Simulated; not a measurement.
# 1T-SbSBr monolayer in a perpendicular field

Aim: how the 1T-SbSBr monolayer screens a field along its normal, and what the field does to its bands. A positive field points along +c.

Calculated with an electronic-structure code; plane-wave DFT, PBE-D3(BJ), built-in PAW, in the first sound run; inputs show where later runs differ.

### Step 1. Set-up

The cell holds 3 atoms: 1 Br, 1 Sb and 1 S. Its edges and angles: a = 4.056 Å, b = 4.056 Å, c = 20.802 Å, α = 90.0°, β = 90.0°, γ = 120.0°. Vacuum lies along c.

### Step 2. Relaxing the slab

The starting cell is a guess, so the in-plane lattice and the atoms are relaxed first, with the slab cut off from its images along the normal. The program lengthens the vector along the normal by itself, so c and the volume that it reports differ from the typed ones.

input.yaml reads:

```yaml
crystal:
  lattice:
    - [4.05625, 0.0, 0.0]
    - [-2.028125, 3.5128155441, 0.0]
    - [0.0, 0.0, 20.8017541666]
  atoms:
    - { symbol: Br, position: [0.6666666667, 0.3333333333, 0.4326558197] }
    - { symbol: Sb, position: [0.0, 0.0, 0.5091547151] }
    - { symbol: S, position: [0.3333333333, 0.6666666667, 0.5673441803] }
  periodic: [true, true, false]
kpoints:
  mp_grid: { grid: [12, 12, 1] }
hamiltonian:
  xc: pbe
  dispersion: d3bj
scf:
  occupations: { method: fermi_dirac, width: 0.05 }
  convergence: { dr2_threshold: 1.0e-09 }
relax:
  f_tol: 0.004
  max_steps: 90
  cell: {}
output:
  write_potential: true
  write_density: true
  volumetric_format: npy
```

Command:

```bash
> dft run input.yaml --threads 4 --pin off --max-ram 6144MiB --backend cpu --events-out ev --progress --plain --runs-dir out
```

Then come: single point, field 0; single point, field 0.1 V/Å; single point, field -0.1 V/Å; single point, field 0.5 V/Å; single point, field -0.3 V/Å; response, atoms held; field on, atoms free, field 0.1 V/Å; field on, atoms free, field -0.1 V/Å; response, atoms relaxed; with spin-orbit coupling; with spin-orbit coupling, field -0.2 V/Å; spin splitting near the zone centre; A changed input; the same run with other settings: efield.amplitude = -0.3. Settings of the main run: cutoff 420 eV, 12×12×1 k-mesh, smearing width 0.02585 eV, 1 layers, stack 1T-SbSBr monolayer.

**Question.** What will these runs give for the gap without field; and equivalent conductor thickness, atoms held?

The induced dipole equals that of a perfect conductor 5.11 Å thick, while the outer atoms lie 3.35 Å apart; an out-of-plane ε follows only once a thickness t is chosen, by 1 − 1/ε = 5.11 Å / t. The two faces differ: the vacuum level above lies 0.11 eV lower than the one below. The gap goes from 1.42 eV to 1.39 eV at 0.5 V/Å.

- gap without field: 1.42 eV
- ionisation energy, upper face: 6.05 eV
- electron affinity, upper face: 4.64 eV
- step between the vacuum levels: -0.107 eV
- equivalent conductor thickness, atoms held: 5.11 Å
- equivalent conductor thickness, atoms relaxed: 5.26 Å
- largest split over 2k that stays linear in k at -0.2 V/Å: 0.752 eV Å

Letting the atoms follow the field adds 0.15 Å to the equivalent conductor thickness: the ionic part of the response. Semilocal functionals give gaps that are too small, and excitons are not included. The field series itself is without spin-orbit coupling.

Measured cost of this study's runs, whether or not they are used above (SbSBr, 3 atoms, k-mesh 12×12×1, cutoff 420 eV), all on 4 threads of Arm Neoverse V1, shared host:

| run | level | runs | wall time |
| --- | --- | --- | --- |
| cell relaxation | PBE-D3(BJ) | 1 | 33 s |
| SCF, bands and DOS | PBE-D3(BJ) | 2 | 10 to 11 s each |
| SCF and bands | PBE-D3(BJ) | 3 | 5.9 to 6.5 s each |
| relaxation of atoms | PBE-D3(BJ) | 2 | 6.9 to 7 s each |
| SCF and bands | PBE, spin-orbit | 2 | 28 to 36 s each |
| SCF and bands (altered settings) | PBE-D3(BJ) | 2 | 5.5 to 5.8 s each |

[Logs are printed without paths, hosts, clocks, repeated set-up lines and the standing remarks that a program may print on its own settings, such as how far it seeks lower states.]

[Hosts, paths, dates, database ids (printed as entryN), source tags and the programs' standing remarks are cut or masked in the printed files.]

[Maps of the electrostatic potential energy from the program leave out the sawtooth potential of an applied field or a dipole correction, so their vacuum need not be flat; planar profiles and work functions include it.]
